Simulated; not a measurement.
# ScCl3 bilayer, AA: dipole of the cell against applied field, fitted and tested on a withheld row

System: ScCl3 bilayer, AA, 12 Cl and 4 Sc in the cell. Cell as run: a = 6.354, b = 6.354, c = 26.816 Å, angles 90.0, 90.0, 120.0°, 16 atoms. From the study “ScCl3 bilayer (AA) in a perpendicular field”.

Method: plane-wave DFT, PBE-D3(BJ), built-in PAW; response to a field along the normal, atoms held. The program's warnings: xc potential rough in thin density. Semilocal functionals give gaps that are too small, and excitons are not included.

Computed values, one withheld:

| applied field (V/Å) | dipole of the cell (e·Å) |
| --- | --- |
| -0.25 | -0.3840 |
| -0.03 | -0.0461 |
| 0 | 0.0000 |
| 0.03 | 0.0461 |
| 0.15 | ? |
| 0.25 | 0.3840 |

**Question.** What dipole of the cell should the row at applied field = 0.15 V/Å hold? Fit a suitable law to the other rows.

**Law.** In a weak field the induced dipole is proportional to the field, so the points should lie on a straight line whose intercept is the permanent dipole. In symbols, p = c0 + c1 F, with dipole of the cell in e·Å.

**Fit.** Least squares on 5 rows: the means are 0 for F and 0 for the value; the sums about the means are Sxx = 0.1268 and Sxy = 0.194766. So c1 = Sxy/Sxx = 1.53601 and c0 = 0 − c1 × 0 = 0.

| applied field (V/Å) | computed | fit | computed − fit |
| --- | --- | --- | --- |
| -0.25 | -0.3840 | -0.38400 | 0.00000 |
| -0.03 | -0.0461 | -0.04608 | -0.00002 |
| 0 | 0.0000 | 0.00000 | 0.00000 |
| 0.03 | 0.0461 | 0.04608 | 0.00002 |
| 0.25 | 0.3840 | 0.38400 | 0.00000 |

The slope, 1.54 e Å²/V, is the response of the cell; times 14.40 eV Å it is a polarisability volume α of 22.1 Å³. Over the cell's area of 34.97 Å², 4πα/A = 7.95 Å, which in a slab model is d (1 − 1/ε).

**Prediction.** At applied field = 0.15 V/Å the law predicts 0.23040 e·Å. The computed value is 0.2303 e·Å, 0.00010 below the prediction (under 0.1 % of it). The row lies between fitted rows, so this is an interpolation. The miss is 8.1 times the rms residual of the fit, 0.00001.

Measured cost of this study's runs, whether or not they are used above (PBE-D3(BJ), ScCl3, 16 atoms, k-mesh 12×12×1, cutoff 420 eV), all on 4 threads of Intel Xeon Platinum 8375C at 2.90GHz (Ice Lake), shared host:

| run | runs | wall time |
| --- | --- | --- |
| SCF, bands and DOS | 2 | 99 s to 1.8 min each |
| SCF and bands | 4 | 67 to 75 s each |

[Hosts, paths, dates, database ids (printed as entryN), source tags and the programs' standing remarks are cut or masked in the printed files.]

[Maps of the electrostatic potential energy from the program leave out the sawtooth potential of an applied field or a dipole correction, so their vacuum need not be flat; planar profiles and work functions include it.]
